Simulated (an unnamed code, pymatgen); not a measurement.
# Indexing a powder pattern

A single-phase powder gives the lines below with Cu Kα (mean) X-rays, λ = 1.54184 Å. It contains Sn, Cr and P. Its calculated density is 6.91 g/cm³.

Simulated with pymatgen: kinematic powder X-ray diffraction, neutral independent atoms without anomalous dispersion, Lorentz-polarisation factor of an unpolarised beam without monochromator; no thermal factor. The library's third form-factor coefficient of Sn was corrected from 2.118 to 2.78. Listed are lines of intensity 0.5 or more between 10° and 150°.

```
 2θ (°)      I
 21.217    4.7
 30.182   38.7
 37.189  100.0
 43.209   73.9
 48.618    3.1
 53.609   15.4
 62.759   44.8
 67.049    1.6
 71.206    6.8
 75.263   32.5
 79.246   14.8
 83.177    0.8
 87.075    8.5
 94.850    7.5
 98.762    1.2
102.716    5.3
106.732   16.6
110.835   26.8
115.053    1.2
119.422    3.7
128.815   31.1
133.995    1.0
139.675   15.7
146.116   37.3
```

Find the lattice, the cell and the symmetry.

Take 1/d² = (2 sin θ/λ)² for each line. The values are whole multiples N of one number, 0.057027 Å⁻², so the metric is cubic with N = h² + k² + l².

| 2θ (°) | 1/d² (Å⁻²) | N | hkl | a = d√N (Å) |
| --- | --- | --- | --- | --- |
| 21.217 | 0.05703 | 1 | 100 | 4.1876 |
| 30.182 | 0.11405 | 2 | 110 | 4.1876 |
| 37.189 | 0.17108 | 3 | 111 | 4.1875 |
| 43.209 | 0.22811 | 4 | 200 | 4.1875 |
| 48.618 | 0.28514 | 5 | 210 | 4.1875 |
| 53.609 | 0.34216 | 6 | 211 | 4.1875 |
| 62.759 | 0.45621 | 8 | 220 | 4.1876 |
| 67.049 | 0.51324 | 9 | 221, 300 | 4.1876 |
| 71.206 | 0.57026 | 10 | 310 | 4.1876 |
| 75.263 | 0.62729 | 11 | 311 | 4.1876 |
| 79.246 | 0.68432 | 12 | 222 | 4.1876 |
| 83.177 | 0.74135 | 13 | 320 | 4.1875 |
| 87.075 | 0.79837 | 14 | 321 | 4.1876 |
| 94.850 | 0.91243 | 16 | 400 | 4.1876 |

(The table shows the first 14 lines; the rest index alike.) Cell: a = 4.1876 Å; volume 73.4 Å³.

In the true structure no condition holds for general hkl: the lattice is primitive. The space group sets no further condition on zones or rows. Absences alone leave P23, Pm-3, P432, P-43m and Pm-3m; intensities must choose among them.

The cell's mass is ρV/1.6605 = 306 u, which 1 × Cr3SnP (305.67 u each) matches.

The structure behind the pattern is Cr₃SnP in Pm-3m (no. 221):

```
site  atom    x    y    z
  1a    Sn    0    0    0
  3c    Cr  1/2  1/2    0
  1b     P  1/2  1/2  1/2
```

The structure is made up (other elements in a known structure type) and was relaxed with DFT (PBEsol) in that symmetry; it need not be stable.

What the underlying runs cost (Cr3SnP), all on 4 threads of Arm Neoverse V1, shared host:

| program | run | level | atoms | k-mesh | cutoff | wall time |
| --- | --- | --- | --- | --- | --- | --- |
| pymatgen | X-ray powder pattern | – | – | – | – | 1.6 s |
| unnamed code | cell relaxation | PBEsol, spin-polarised | 5 | 7×7×7 | 420 eV | 17 s |

[Logs are printed without paths, hosts, clocks, repeated set-up lines and the standing remarks that a program may print on its own settings, such as how far it seeks lower states.]

[A formula made up here can match a known compound.]
